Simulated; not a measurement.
Consider 2H-MoSe2 under Hf2CO2 MXene, AA'.

The cell holds 8 atoms: 2 Se, 1 Mo, 2 O, 2 Hf and 1 C. Cell: a = 3.266 Å, b = 3.266 Å, c = 28.870 Å, α = 90.0°, β = 90.0°, γ = 120.0°. Regions: layer 1: 2H-MoSe2, 3 atoms (2 Se and 1 Mo); layer 2: Hf2CO2 MXene, 5 atoms (2 O, 2 Hf and 1 C). Vacuum lies along c.

```xyz
8
Lattice="3.2661 0.0000 0.0000 -1.6330 2.8285 0.0000 0.0000 0.0000 28.8703" Properties=species:S:1:pos:R:3
Se    0.0000    1.8857    9.0000
Mo    0.0000    0.0000   10.6801
Se    0.0000    1.8857   12.3578
O     0.0000    0.0000   15.2564
Hf    1.6330    0.9428   16.1854
C     0.0000    1.8857   17.5598
Hf    0.0000    0.0000   18.9342
O     1.6330    0.9428   19.8703
```

Computed with an electronic-structure code: plane-wave DFT, PBE-D3(BJ), built-in PAW. Settings: cutoff 420 eV, 18×18×1 k-mesh, Fermi-Dirac occupations, smearing width 0.02585 eV, 2 layers, stack of 2H-MoSe2 under Hf2CO2 MXene, upper layer turned by 180°, PAW set soft 2. Semilocal functionals give gaps that are too small, and excitons are not included. Spin-orbit coupling is left out, which matters for the bands of elements this heavy.

Question: Give the electronic bands at this level of theory.

The 114 valence electrons fill 57 bands exactly, which allows a gap. On this path the gap is indirect, 0.84 eV, with the valence top at K and the conduction bottom at M. The least direct gap is 1.38 eV.

Electronic bands along the path, in eV, zero at the Fermi level of the run, which the smearing sets inside the gap:

| point | band 54 | band 55 | band 56 | band 57 | band 58 | band 59 | band 60 | band 61 |
| --- | --- | --- | --- | --- | --- | --- | --- | --- |
| Γ | -1.48 | -0.72 | -0.56 | -0.56 | 1.69 | 1.69 | 2.06 | 2.55 |
| halfway | -1.72 | -1.71 | -1.61 | -1.27 | 0.93 | 1.41 | 1.91 | 2.20 |
| M | -2.03 | -1.72 | -1.16 | -0.98 | 0.43 | 1.61 | 1.98 | 2.98 |
| halfway | -2.64 | -2.41 | -2.28 | -0.65 | 1.33 | 1.54 | 2.27 | 2.58 |
| K | -2.99 | -2.95 | -2.63 | -0.41 | 1.20 | 2.01 | 2.03 | 2.74 |
| halfway | -2.12 | -1.80 | -1.45 | -1.14 | 1.17 | 1.42 | 1.86 | 1.95 |
| Γ | -1.48 | -0.72 | -0.56 | -0.56 | 1.69 | 1.69 | 2.06 | 2.55 |

Measured cost of this study's runs, whether or not they are used above (PBE-D3(BJ), Hf2MoCSe2O2, 8 atoms, cutoff 420 eV), all on 4 threads of Arm Neoverse N1, shared host:

| run | k-mesh | runs | wall time |
| --- | --- | --- | --- |
| cell relaxation | 12×12×1 | 1 | 11 min |
| SCF, bands and DOS | 18×18×1 | 1 | 87 s |
| SCF and bands | 18×18×1 | 2 | 1.9 min each |

[Logs are printed without paths, hosts, clocks, repeated set-up lines and the standing remarks that a program may print on its own settings, such as how far it seeks lower states.]

[Hosts, paths, dates, database ids (printed as entryN), source tags and the programs' standing remarks are cut or masked in the printed files.]

[Maps of the electrostatic potential energy from the program leave out the sawtooth potential of an applied field or a dipole correction, so their vacuum need not be flat; planar profiles and work functions include it.]
